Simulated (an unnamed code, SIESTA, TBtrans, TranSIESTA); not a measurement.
## Green-function transport: 2 layers of NaF(001) between Nb(100) leads

Aim: how much does the transmission of 2 layers of NaF(001) between Nb(100) leads hang on the level of theory? The current runs along the third cell vector; the first and last atoms are layers of the leads.

Calculated with SIESTA 5.4.2, TranSIESTA 5.4.2, TBtrans 5.4.2 and the unnamed code; PBE, numerical atomic orbitals (DZP), PseudoDojo norm-conserving files converted to PSML; other levels are named step by step, in the first sound run; inputs show where later runs differ.

Report form: the programs' logs are mostly left out.

**1. The starting structure**

The cell holds 16 atoms: 12 Nb, 2 F and 2 Na. Cell: a = 3.320 Å, b = 3.320 Å, c = 25.560 Å, α = 90.0°, β = 90.0°, γ = 90.0°. Regions: left electrode layer, 4 atoms (4 Nb); scattering region, 8 atoms (4 Nb, 2 F and 2 Na); right electrode layer, 4 atoms (4 Nb). The structure's axis is c.

Structure file:

```xyz
16
Lattice="3.3200 0.0000 0.0000 0.0000 3.3200 0.0000 0.0000 0.0000 25.5600" Properties=species:S:1:pos:R:3 pbc="T T T"
Nb    0.0000    0.0000    0.8300
Nb    1.6600    1.6600    2.4900
Nb    0.0000    0.0000    4.1500
Nb    1.6600    1.6600    5.8100
Nb    0.0000    0.0000    7.4700
Nb    1.6600    1.6600    9.1300
F     1.6600    1.6600   11.6300
Na    0.0000    0.0000   11.6300
F     0.0000    0.0000   13.9300
Na    1.6600    1.6600   13.9300
Nb    0.0000    0.0000   16.4300
Nb    1.6600    1.6600   18.0900
Nb    0.0000    0.0000   19.7500
Nb    1.6600    1.6600   21.4100
Nb    0.0000    0.0000   23.0700
Nb    1.6600    1.6600   24.7300
```

**2. Bulk run of the lead**

First the electrode alone: a periodic run of one principal layer, saved for the self-energies. Its Fermi level is the reference for all that follows.

ELEC.fdf

```
SystemLabel ELEC
NumberOfAtoms 4
NumberOfSpecies 3
%block ChemicalSpeciesLabel
  1 41 Nb
  2 9 F
  3 11 Na
%endblock ChemicalSpeciesLabel
LatticeConstant 1.0 Ang
%block LatticeVectors
  3.320000 0.000000 0.000000
  0.000000 3.320000 0.000000
  0.000000 0.000000 6.640000
%endblock LatticeVectors
AtomicCoordinatesFormat Ang
%block AtomicCoordinatesAndAtomicSpecies
  0.000000 0.000000 0.830000 1
  1.660000 1.660000 2.490000 1
  0.000000 0.000000 4.150000 1
  1.660000 1.660000 5.810000 1
%endblock AtomicCoordinatesAndAtomicSpecies
XC.Functional GGA
XC.Authors PBE
PAO.BasisSize DZP
PAO.EnergyShift 0.01 Ry
PAO.SplitNorm 0.15
Mesh.Cutoff 300 Ry
ElectronicTemperature 300 K
Spin non-polarized
MaxSCFIterations 200
SCF.MustConverge true
SCF.DM.Tolerance 0.0001
SCF.H.Tolerance 0.001 eV
SCF.Mixer.Method Pulay
SCF.Mixer.Weight 0.05
SCF.Mixer.History 10
WriteMullikenPop 1
%block kgrid.MonkhorstPack
  8 0 0 0.0
  0 8 0 0.0
  0 0 14 0.0
%endblock kgrid.MonkhorstPack
Diag.ParallelOverK true
TS.HS.Save true
TS.DE.Save true
```

Started as:

```
OMP_NUM_THREADS=1 mpirun -n 4 siesta ELEC.fdf > dzp.lead.out
```

On 4 MPI ranks of Arm Neoverse V1, shared host.

Numbers from this step:

- free energy: -6776.6581 eV
- Fermi energy: -4.189 eV
- orbitals: 76
- largest coupling past the next principal layer: 0 eV

SIESTA lists orbital radii in bohr. The longest on the lead's atoms, 7.97 bohr, is 4.22 Å, so two such orbitals overlap up to 8.43 Å; the nearest atoms of layers two apart are 8.63 Å apart. The projectors of the pseudopotentials let the Hamiltonian reach a little farther than the overlap.

A principal layer may touch only the next one. The stored Hamiltonian has no element past the next layer.

**3. Self-consistent junction, 0 V, case PBE, DZP**

This step: PBE, numerical atomic orbitals (DZP), PseudoDojo norm-conserving files converted to PSML; open system by non-equilibrium Green functions (TranSIESTA 5.4.2).

Now the junction itself. A periodic cycle gives a start, then the density is found from Green functions with open boundaries, summed on a complex contour that starts below the deepest valence shell.

DEV.fdf

```
SystemLabel DEV
NumberOfAtoms 16
NumberOfSpecies 3
%block ChemicalSpeciesLabel
  1 41 Nb
  2 9 F
  3 11 Na
%endblock ChemicalSpeciesLabel
LatticeConstant 1.0 Ang
%block LatticeVectors
  3.320000 0.000000 0.000000
  0.000000 3.320000 0.000000
  0.000000 0.000000 25.560000
%endblock LatticeVectors
AtomicCoordinatesFormat Ang
%block AtomicCoordinatesAndAtomicSpecies
  0.000000 0.000000 0.830000 1
  1.660000 1.660000 2.490000 1
  0.000000 0.000000 4.150000 1
  1.660000 1.660000 5.810000 1
  0.000000 0.000000 7.470000 1
  1.660000 1.660000 9.130000 1
  1.660000 1.660000 11.630000 2
  0.000000 0.000000 11.630000 3
  0.000000 0.000000 13.930000 2
  1.660000 1.660000 13.930000 3
  0.000000 0.000000 16.430000 1
  1.660000 1.660000 18.090000 1
  0.000000 0.000000 19.750000 1
  1.660000 1.660000 21.410000 1
  0.000000 0.000000 23.070000 1
  1.660000 1.660000 24.730000 1
%endblock AtomicCoordinatesAndAtomicSpecies
XC.Functional GGA
XC.Authors PBE
PAO.BasisSize DZP
PAO.EnergyShift 0.01 Ry
PAO.SplitNorm 0.15
Mesh.Cutoff 300 Ry
ElectronicTemperature 300 K
Spin non-polarized
MaxSCFIterations 200
SCF.MustConverge true
SCF.DM.Tolerance 0.002
SCF.H.Tolerance 0.03 eV
TS.SCF.DM.Tolerance 0.0001
TS.SCF.H.Tolerance 2.205e-04 Ry
SCF.Mixer.Method Pulay
SCF.Mixer.Weight 0.05
SCF.Mixer.History 10
WriteMullikenPop 1
%block kgrid.MonkhorstPack
  8 0 0 0.0
  0 8 0 0.0
  0 0 2 0.0
%endblock kgrid.MonkhorstPack
%block TS.Elecs
  Left
  Right
%endblock TS.Elecs
%block TS.Elec.Left
  HS ELEC.TSHS
  DM-init bulk
  chemical-potential Left
  semi-inf-direction -A3
  electrode-position 1
  bulk true
  Eta 0.0001 eV
  Out-of-core true
  tbt.Out-of-core false
%endblock TS.Elec.Left
%block TS.Elec.Right
  HS ELEC.TSHS
  DM-init bulk
  chemical-potential Right
  semi-inf-direction +A3
  electrode-position end -1
  bulk true
  Eta 0.0001 eV
  Out-of-core true
  tbt.Out-of-core false
%endblock TS.Elec.Right
%block TS.ChemPots
  Left
  Right
%endblock TS.ChemPots
%block TS.ChemPot.Left
  mu V/2
  contour.eq
    begin
      C-Left
      T-Left
    end
%endblock TS.ChemPot.Left
%block TS.Contour.C-Left
  part circle
  from -80.0 eV + V/2 to -10 kT + V/2
  points 40
  method g-legendre
%endblock TS.Contour.C-Left
%block TS.Contour.T-Left
  part tail
  from prev to inf
  points 10
  method g-fermi
%endblock TS.Contour.T-Left
%block TS.ChemPot.Right
  mu -V/2
  contour.eq
    begin
      C-Right
      T-Right
    end
%endblock TS.ChemPot.Right
%block TS.Contour.C-Right
  part circle
  from -80.0 eV - V/2 to -10 kT - V/2
  points 40
  method g-legendre
%endblock TS.Contour.C-Right
%block TS.Contour.T-Right
  part tail
  from prev to inf
  points 10
  method g-fermi
%endblock TS.Contour.T-Right
TS.Elecs.Neglect.Principal true
TS.Contours.Eq.Pole 2.5 eV
%block TS.Contours.nEq
  neq
%endblock TS.Contours.nEq
%block TS.Contour.nEq.neq
  part line
  from -|V|/2 - 5 kT to |V|/2 + 5 kT
  delta 0.02 eV
  method mid-rule
%endblock TS.Contour.nEq.neq
Diag.ParallelOverK true
SaveElectrostaticPotential true
DM.UseSaveDM true
SolutionMethod transiesta
TS.Voltage 0 eV
TS.SCF.dQ.Converge false
TS.Contours.nEq.Eta 0.005 eV
```

Started as:

```
OMP_NUM_THREADS=1 mpirun -n 4 siesta DEV.fdf > dzp.scf0.out
```

Numbers from this step:

| Quantity | Value |
| --- | --- |
| orbitals | 272 |
| excess charge of the open region | -0.0123 e |

The open region is not held to a fixed charge; it ends 0.012 electron under neutrality, which is small. The largest force on an atom between the electrode layers and over 3 Å from them is 1.2 eV/Å, so this geometry lies well off its minimum at this level.

**4. Transmission at zero bias, case PBE, DZP**

This step: PBE, numerical atomic orbitals (DZP), PseudoDojo norm-conserving files converted to PSML; open system by non-equilibrium Green functions (TBtrans 5.4.2).

T(E) comes from the Green function of the saved Hamiltonian with both leads attached, energy by energy.

TBT.fdf

```
TS.Voltage 0 eV
%block TBT.k
  16 0 0 0.0
  0 16 0 0.0
  0 0 1 0.0
%endblock TBT.k
%block TBT.Contour.line
  from -1.02 eV to 1.02 eV
  delta 0.04 eV
  method mid-rule
%endblock TBT.Contour.line
TBT.T.Bulk true
TBT.DOS.Gf true
TBT.T.Eig 0
TBT.Elecs.Eta 0.0001 eV
%include DEV.fdf
```

Started as:

```
OMP_NUM_THREADS=1 mpirun -n 4 tbtrans TBT.fdf > dzp.tbt0.out
```

Numbers from this step:

| Item | Value |
| --- | --- |
| transmission at the Fermi level | 0.02349 |
| open channels of the lead | 2.680 |
| conductance | 0.02409 G₀ |
| conductance per area | 1.69e13 S/m² |

One spin. Transmission against energy, zero at the Fermi level:

energy (eV), transmission and a bar:
```
   -1.000     0.0007 
   -0.920     0.0007 
   -0.800     0.0012 
   -0.720     0.0020 #
   -0.600     0.0140 ######
   -0.560     0.0157 ######
   -0.520     0.0045 ##
   -0.440     0.0037 #
   -0.320     0.0096 ####
   -0.240     0.0075 ###
   -0.160     0.0320 #############
   -0.040     0.0210 ########
    0.000     0.0235 #########
    0.040     0.0262 ###########
    0.120     0.0366 ###############
    0.160     0.0276 ###########
    0.200     0.0412 #################
    0.240     0.0145 ######
    0.320     0.0148 ######
    0.440     0.0135 #####
    0.520     0.0614 #########################
    0.600     0.0518 #####################
    0.720     0.0560 #######################
    0.800     0.0592 ########################
    0.920     0.0580 ########################
    1.000     0.0733 ##############################
```

At the mean Fermi level; k in fractions of b1, b2. Transmission by k, the first 40 of 130 rows:

```
     k1      k2    weight         t
-0.4375       0  0.007812   2.84e-4
 -0.375       0  0.007812  0.001391
-0.3125       0  0.007812  0.003284
  -0.25       0  0.007812  0.008659
-0.1875       0  0.007812    0.4541
 -0.125       0  0.007812   0.05164
-0.0625       0  0.007812   1.74e-4
      0       0  0.003906  2.47e-10
    0.5       0  0.003906   4.77e-5
-0.4375  0.0625  0.007812   4.11e-4
 -0.375  0.0625  0.007812  0.002314
-0.3125  0.0625  0.007812    0.0061
  -0.25  0.0625  0.007812  0.001435
-0.1875  0.0625  0.007812   0.02714
 -0.125  0.0625  0.007812    0.3862
-0.0625  0.0625  0.007812   0.04553
      0  0.0625  0.007812   1.74e-4
 0.0625  0.0625  0.007812   0.04553
  0.125  0.0625  0.007812    0.3862
 0.1875  0.0625  0.007812   0.02714
   0.25  0.0625  0.007812  0.001435
 0.3125  0.0625  0.007812    0.0061
  0.375  0.0625  0.007812  0.002314
 0.4375  0.0625  0.007812   4.11e-4
    0.5  0.0625  0.007812   9.68e-5
-0.4375   0.125  0.007812   9.08e-4
 -0.375   0.125  0.007812  0.001844
-0.3125   0.125  0.007812  0.002311
  -0.25   0.125  0.007812   1.21e-4
-0.1875   0.125  0.007812   3.48e-4
 -0.125   0.125  0.007812   0.07344
-0.0625   0.125  0.007812    0.3862
      0   0.125  0.007812   0.05164
 0.0625   0.125  0.007812    0.3862
  0.125   0.125  0.007812   0.07344
 0.1875   0.125  0.007812   3.48e-4
   0.25   0.125  0.007812   1.21e-4
 0.3125   0.125  0.007812  0.002311
  0.375   0.125  0.007812  0.001844
 0.4375   0.125  0.007812   9.08e-4
```

Mulliken DOS an atom, one spin over height of the atomic layer and energy from the Fermi level.

Ten even steps from '_' (0.01 states/eV) to '@' (1.80 states/eV), each cell a mean:
```
__::____::__
__::____::__
__::____::__
__::____::__
..--____--..
..++____++..
::++____++::
::++____++::
::%%____%%::
--@@____@@--
::**____**::
::==____==::
--==____==--
--==____==--
----____----
::--____--::
::--____--::
::--____--::
::--____--::
::--____--::
::--____--::
::--____--::
```
Columns: height of the atomic layer (Å) from 7.47 to 18.1 (not evenly spaced); rows upwards: energy from the Fermi level (eV) from -1 to 1.

One spin. The open channels of the lead by energy, zero at the Fermi level:

| energy (eV) | open channels of the lead |
| --- | --- |
| -1.000 | 1.92 |
| -0.960 | 1.85 |
| -0.880 | 1.89 |
| -0.840 | 1.98 |
| -0.800 | 1.89 |
| -0.720 | 1.92 |
| -0.680 | 1.88 |
| -0.640 | 1.95 |
| -0.560 | 2.01 |
| -0.520 | 2.08 |
| -0.440 | 2.35 |
| -0.400 | 2.67 |
| -0.360 | 2.73 |
| -0.280 | 3.13 |
| -0.240 | 3.35 |
| -0.200 | 3.21 |
| -0.120 | 3.00 |
| -0.080 | 3.01 |
| -0.040 | 2.98 |
| 0.000 | 2.68 |
| 0.040 | 2.67 |
| 0.080 | 2.51 |
| 0.120 | 2.45 |
| 0.200 | 2.26 |
| 0.240 | 2.09 |
| 0.280 | 2.04 |
| 0.360 | 1.74 |
| 0.400 | 1.73 |
| 0.440 | 1.69 |
| 0.520 | 1.60 |
| 0.560 | 1.44 |
| 0.640 | 1.35 |
| 0.680 | 1.40 |
| 0.720 | 1.37 |
| 0.800 | 1.37 |
| 0.840 | 1.37 |
| 0.880 | 1.35 |
| 0.960 | 1.38 |
| 1.000 | 1.34 |

One spin; device region. Table of density of states, device by energy, zero at the Fermi level; read off at these points:

```
energy (eV)  density of states, device (states/eV)
     -1.000                                   2.29
     -0.960                                   2.07
     -0.880                                   2.36
     -0.840                                   2.47
     -0.800                                   2.22
     -0.720                                   2.13
     -0.680                                   2.04
     -0.640                                   2.45
     -0.560                                   2.53
     -0.520                                   2.55
     -0.440                                   2.30
     -0.400                                   2.58
     -0.360                                   2.54
     -0.280                                   2.91
     -0.240                                   2.79
     -0.200                                   2.70
     -0.120                                   2.66
     -0.080                                   2.62
     -0.040                                   2.62
      0.000                                   2.84
      0.040                                   3.52
      0.080                                   3.50
      0.120                                   4.77
      0.200                                   5.96
      0.240                                   3.50
      0.280                                   3.01
      0.360                                   3.24
      0.400                                   2.69
      0.440                                   2.60
      0.520                                   2.52
      0.560                                   1.93
      0.640                                   1.61
      0.680                                   1.39
      0.720                                   1.33
      0.800                                   1.32
      0.840                                   1.29
      0.880                                   1.12
      0.960                                   1.26
      1.000                                   1.04
```

The conductance is 0.0241 G0. By hand: With G0 = 2e²/h = 77.48 µS, G = 0.0241 × 77.48 µS = 1.87 µS, a resistance of 536 kΩ a cell. Per area that is a resistance of 0.0591 Ω µm². The largest transmission lies at k = (-0.19, 0.00), 0.45.

**5. The same cell by plane waves**

This step: PBE, plane waves with PAW; transmission by layers (unnamed code).

Plane waves have no basis tied to the atoms, so this run checks the orbital bases from outside. It uses PAW potentials and a periodic cell whose end atoms stand for the leads. Level: PBE, plane waves with PAW; transmission by layers.

input.yaml

```yaml
crystal:
  lattice:
    - [3.32, 0.0, 0.0]
    - [0.0, 3.32, 0.0]
    - [0.0, 0.0, 25.56]
  atoms:
    - { symbol: Nb, position: [0.0, 0.0, 0.0324726135] }
    - { symbol: Nb, position: [0.5, 0.5, 0.0974178404] }
    - { symbol: Nb, position: [0.0, 0.0, 0.1623630673] }
    - { symbol: Nb, position: [0.5, 0.5, 0.2273082942] }
    - { symbol: Nb, position: [0.0, 0.0, 0.2922535211] }
    - { symbol: Nb, position: [0.5, 0.5, 0.357198748] }
    - { symbol: F, position: [0.5, 0.5, 0.4550078247] }
    - { symbol: Na, position: [0.0, 0.0, 0.4550078247] }
    - { symbol: F, position: [0.0, 0.0, 0.5449921753] }
    - { symbol: Na, position: [0.5, 0.5, 0.5449921753] }
    - { symbol: Nb, position: [0.0, 0.0, 0.642801252] }
    - { symbol: Nb, position: [0.5, 0.5, 0.7077464789] }
    - { symbol: Nb, position: [0.0, 0.0, 0.7726917058] }
    - { symbol: Nb, position: [0.5, 0.5, 0.8376369327] }
    - { symbol: Nb, position: [0.0, 0.0, 0.9025821596] }
    - { symbol: Nb, position: [0.5, 0.5, 0.9675273865] }
kpoints:
  mp_grid: { grid: [8, 8, 1] }
hamiltonian:
  xc: pbe
scf:
  occupations: { method: fermi_dirac, width: 0.05 }
output:
  transmission: { leads: [[0, 2]], e_range: [-1.0, 1.0], de: 0.04, kmesh: [16, 16] }
  write_potential: true
  write_density: true
  volumetric_format: npy
```

Started as:

```
dft run input.yaml --threads 4 --pin off --max-ram 14336MiB --backend cpu --events-out ev --progress --plain --runs-dir out
```

Elapsed: 2.2 min, on 4 threads; peak memory 1.1 GiB; 8 min of CPU time.

Numbers from this step:

```
free energy                     : -59219.2539 eV
transmission at the Fermi level : 0.01695
```

One spin. Transmission against energy, zero at the Fermi level:

| energy (eV) | transmission |
| --- | --- |
| -1.000 | 5.8e-4 |
| -0.960 | 4.2e-4 |
| -0.880 | 5.8e-4 |
| -0.840 | 5.9e-4 |
| -0.800 | 9.5e-4 |
| -0.720 | 0.00173 |
| -0.680 | 0.00399 |
| -0.640 | 0.0145 |
| -0.560 | 0.0146 |
| -0.520 | 0.00426 |
| -0.440 | 0.00228 |
| -0.400 | 0.00313 |
| -0.360 | 0.0169 |
| -0.280 | 0.00452 |
| -0.240 | 0.00618 |
| -0.200 | 0.00607 |
| -0.120 | 0.0124 |
| -0.080 | 0.0124 |
| -0.040 | 0.0143 |
| 0.000 | 0.0170 |
| 0.040 | 0.0200 |
| 0.080 | 0.0323 |
| 0.120 | 0.0381 |
| 0.200 | 0.0460 |
| 0.240 | 0.0136 |
| 0.280 | 0.0142 |
| 0.360 | 0.0167 |
| 0.400 | 0.0162 |
| 0.440 | 0.00189 |
| 0.520 | 0.0622 |
| 0.560 | 0.0630 |
| 0.640 | 0.0548 |
| 0.680 | 0.0534 |
| 0.720 | 0.0547 |
| 0.800 | 0.0616 |
| 0.840 | 0.0604 |
| 0.880 | 0.0582 |
| 0.960 | 0.0663 |
| 1.000 | 0.0754 |

One spin. Open channels of the lead against energy, zero at the Fermi level:

energy (eV), open channels of the lead and a bar from the least value:
```
   -1.000       1.90 #########
   -0.920       1.86 ########
   -0.800       1.98 ##########
   -0.720       1.90 #########
   -0.600       1.95 ##########
   -0.520       2.01 ##########
   -0.440       2.36 ###############
   -0.320       2.79 ######################
   -0.240       3.36 ##############################
   -0.160       3.21 ############################
   -0.040       2.95 ########################
    0.000       2.86 #######################
    0.040       2.59 ###################
    0.160       2.39 ################
    0.240       2.18 #############
    0.320       1.95 ##########
    0.440       1.73 ######
    0.520       1.51 ###
    0.600       1.37 #
    0.720       1.37 #
    0.800       1.37 #
    0.920       1.29 
    1.000       1.29
```

The transmission at the Fermi level is 0.0170.

**6. Self-consistent junction, 0 V, case energy shift 0.02 Ry**

This step: PBE, numerical atomic orbitals (DZP), PseudoDojo norm-conserving files converted to PSML; open system by non-equilibrium Green functions (TranSIESTA 5.4.2).

Changed here: energy shift 0.02 Ry. The energy shift sets how far the orbitals reach: a smaller one gives longer tails, which matter for tunnelling. The electrode was run again at this level first.

DEV.fdf, as its differences from that of step 3:

```diff
@@ -36,3 +36,3 @@
 PAO.BasisSize DZP
-PAO.EnergyShift 0.01 Ry
+PAO.EnergyShift 0.02 Ry
 PAO.SplitNorm 0.15
```

Started as:

```
OMP_NUM_THREADS=1 mpirun -n 4 siesta DEV.fdf > short.scf0.out
```

The open region is not held to a fixed charge; it ends 0.0089 electron under neutrality, which is small. The largest force on an atom between the electrode layers and over 3 Å from them is 1.4 eV/Å, so this geometry lies well off its minimum at this level.

**7. Transmission at zero bias, case energy shift 0.02 Ry**

This step: PBE, numerical atomic orbitals (DZP), PseudoDojo norm-conserving files converted to PSML; open system by non-equilibrium Green functions (TBtrans 5.4.2).

TBT.fdf is that of step 4.

Started as:

```
OMP_NUM_THREADS=1 mpirun -n 4 tbtrans TBT.fdf > short.tbt0.out
```

One spin. Transmission against energy, zero at the Fermi level:

| energy (eV) | transmission |
| --- | --- |
| -1.000 | 0.00111 |
| -0.960 | 8.4e-4 |
| -0.880 | 0.00110 |
| -0.840 | 0.00205 |
| -0.800 | 0.00183 |
| -0.720 | 0.00282 |
| -0.680 | 0.00427 |
| -0.640 | 0.0100 |
| -0.560 | 0.0195 |
| -0.520 | 0.0101 |
| -0.440 | 0.00403 |
| -0.400 | 0.0140 |
| -0.360 | 0.0122 |
| -0.280 | 0.00747 |
| -0.240 | 0.00872 |
| -0.200 | 0.00901 |
| -0.160 | 0.0338 |
| -0.120 | 0.0229 |
| -0.080 | 0.0228 |
| -0.040 | 0.0255 |
| 0.000 | 0.0315 |
| 0.040 | 0.0368 |
| 0.080 | 0.0458 |
| 0.120 | 0.0486 |
| 0.200 | 0.0376 |
| 0.240 | 0.0164 |
| 0.280 | 0.0156 |
| 0.360 | 0.0135 |
| 0.400 | 0.00395 |
| 0.440 | 0.0413 |
| 0.480 | 0.0599 |
| 0.520 | 0.0593 |
| 0.560 | 0.0542 |
| 0.640 | 0.0482 |
| 0.680 | 0.0548 |
| 0.720 | 0.0580 |
| 0.800 | 0.0611 |
| 0.840 | 0.0569 |
| 0.880 | 0.0561 |
| 0.960 | 0.0672 |
| 1.000 | 0.0768 |

The conductance is 0.0318 G0, 32 % over that of the case PBE, DZP. Per area that is a resistance of 0.0447 Ω µm².

[end of part 1 of 2]

[Logs are printed without paths, hosts, clocks, repeated set-up lines and the standing remarks that a program may print on its own settings, such as how far it seeks lower states.]

[Hosts, paths, dates, database ids (printed as entryN), source tags and the programs' standing remarks are cut or masked in the printed files.]
